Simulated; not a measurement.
Computed results, one entry a study.

## Simulated STM of Pb(310)

The cell holds 12 atoms: 12 Pb. Cell: a = 4.950 Å, b = 7.827 Å, c = 25.609 Å, α = 90.0°, β = 90.0°, γ = 90.0°. Vacuum lies along c.

```xyz
12
Lattice="4.9500 0.0000 0.0000 0.0000 7.8266 0.0000 0.0000 0.0000 25.6093" Properties=species:S:1:pos:R:3
Pb    2.4750    7.0440    8.5000
Pb    0.0000    1.5653    9.2827
Pb    2.4750    3.9133   10.0653
Pb    0.0000    6.2613   10.8480
Pb    2.4750    0.7708   11.3894
Pb    0.0000    3.1237   12.1776
Pb    2.4750    5.4268   13.1556
Pb    0.0000   -0.0446   13.7650
Pb    2.4750    2.3275   14.5205
Pb    0.0000    4.6563   15.2430
Pb    2.4750    7.1653   15.9601
Pb    0.0000    1.5956   16.5349
```

```
method                                                                 : plane-wave DFT, LDA, built-in PAW; Tersoff-Hamann images (and 3 further levels or steps)
program                                                                : unnamed code
settings of one run                                                    : cutoff 420 eV, 12×8×1 k-mesh, Fermi-Dirac occupations, smearing width 0.05 eV, surface Pb(310), biases (-0.05, -0.4, -1.2, 0.05, 0.4, 1.2) V, heights (3, 4.5) Å
cost                                                                   : 6 runs, 10 min in all on 4 threads of Intel Xeon Platinum 8488C (Sapphire Rapids), shared host (the runs of this entry)
notes                                                                  : The program’s warnings: xc potential rough in thin density. Windows of 0.1 eV or less hold few states of the mesh, so their images are sensitive to sampling. The in-plane cell was held at the value typed in, not relaxed. Spin-orbit coupling is left out, which matters for the bands of elements this heavy.
work function                                                          : 4.05 eV
filled states, sample bias -0.05 V, setpoint the mean density at 3 Å   : corrugation 1.1 Å, highest over Pb
filled states, sample bias -0.05 V, setpoint the mean density at 4.5 Å : corrugation 0.68 Å, highest over Pb
filled states, sample bias -0.4 V, setpoint the mean density at 3 Å    : corrugation 1.2 Å, highest over Pb
filled states, sample bias -0.4 V, setpoint the mean density at 4.5 Å  : corrugation 0.75 Å, highest over Pb
filled states, sample bias -1.2 V, setpoint the mean density at 3 Å    : corrugation 1.3 Å, highest over Pb
filled states, sample bias -1.2 V, setpoint the mean density at 4.5 Å  : corrugation 0.84 Å, highest over Pb
empty states, sample bias +0.05 V, setpoint the mean density at 3 Å    : corrugation 1.3 Å, highest over Pb
empty states, sample bias +0.05 V, setpoint the mean density at 4.5 Å  : corrugation 1.0 Å, highest over Pb
empty states, sample bias +0.4 V, setpoint the mean density at 3 Å     : corrugation 1.5 Å, highest over Pb
empty states, sample bias +0.4 V, setpoint the mean density at 4.5 Å   : corrugation 1.1 Å, highest over Pb
empty states, sample bias +1.2 V, setpoint the mean density at 3 Å     : corrugation 1.4 Å, highest over Pb
empty states, sample bias +1.2 V, setpoint the mean density at 4.5 Å   : corrugation 0.91 Å, highest over Pb
```

The bright spots lie over Pb in the filled states and over Pb in the empty states, with corrugations from 0.68 to 1.5 Å. Between 3 and 5 Å the density falls as exp(−2κz) with κ from 1.00 to 1.15 Å⁻¹, so the current drops by a factor of 7.4 to 10 per ångström.

[Logs are printed without paths, hosts, clocks, repeated set-up lines and the standing remarks that a program may print on its own settings, such as how far it seeks lower states.]

[Hosts, paths, dates, database ids (printed as entryN), source tags and the programs' standing remarks are cut or masked in the printed files.]
